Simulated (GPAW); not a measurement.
# O2 in line between two Nb chains: current against bias, fitted and tested on a withheld row

System: O2 in line between two Nb chains, 14 Nb and 2 O in the cell. Cell as run: a = 9.000, b = 9.000, c = 35.089 Å, angles 90.0, 90.0, 90.0°, 16 atoms. From the study “Ballistic transport through O2 in line between two Nb chains, cheap and dear”.

Method: GPAW LCAO, PAW setups; Landauer transmission from Green's functions with principal layers (ASE), zero bias; GPAW LCAO, PAW setups; Landauer transmission from Green's functions with principal layers (ASE), zero bias (GPAW 26.7.0). Settings shared by all rows: DZP basis, PBE, grid spacing 0.18 Å, smearing width 0.1 eV, energies (-3, 3, 0.075) eV, broadening 0.0001 eV, 1×1×2 SCF mesh, 10 k-points along the leads, period 11.75 Å, temperature 300 K. The geometry was built from estimated bond lengths and not relaxed, so the numbers describe this model structure. The run had no spin polarisation, so a magnetic state, which chains and small molecules with open shells often have, wasn't tested. The currents use the zero-bias T(E) throughout, which holds only while the bias is small against the distance to the nearest feature.

Current through one cell, from the zero-bias transmission. not self-consistent under bias; the bias window is split evenly.

The table, with one value held back:

| bias (V) | current (μA) |
| --- | --- |
| 0.1 | 10.9 |
| 0.2 | 21.7 |
| 0.5 | 54.0 |
| 1 | ? |
| 1.5 | 156.5 |
| 2 | 206.5 |

Fit the rows given and predict the current at bias = 1 V.

**Law.** With a transmission fixed at zero bias and a window split evenly, the current is odd in the bias: the first term is the conductance and the next ones follow the change of the transmission across the window. In symbols, I = c1 V + c3 V³ + c5 V⁵, with current in μA.

**Fit.** Least squares on 5 rows gives c1 = 108.652, c3 = -2.6509 and c5 = 0.32512.

| bias (V) | computed | fit | computed − fit |
| --- | --- | --- | --- |
| 0.1 | 10.9 | 10.86 | 0.04 |
| 0.2 | 21.7 | 21.71 | -0.01 |
| 0.5 | 54.0 | 54.00 | 0.00 |
| 1.5 | 156.5 | 156.50 | 0.00 |
| 2 | 206.5 | 206.50 | 0.00 |

In this fit the linear term is a conductance of 1.4 G₀ (G₀ = 77.48 μS).

**Prediction.** At bias = 1 V the law predicts 106.33 μA. The computed value is 106.1 μA, 0.23 below the prediction (0.2 % of it). The row lies between fitted rows, so this is an interpolation. The miss is 13 times the rms residual of the fit, 0.02.

The run (GPAW, transmission, PBE, LCAO, Nb7O, 16 atoms, k-mesh 1×1×2, basis dzp, transverse mesh 1×1) took 5.1 min on 1 thread of Arm Neoverse V2, shared host.

[Hosts, paths, dates, database ids (printed as entryN), source tags and the programs' standing remarks are cut or masked in the printed files.]
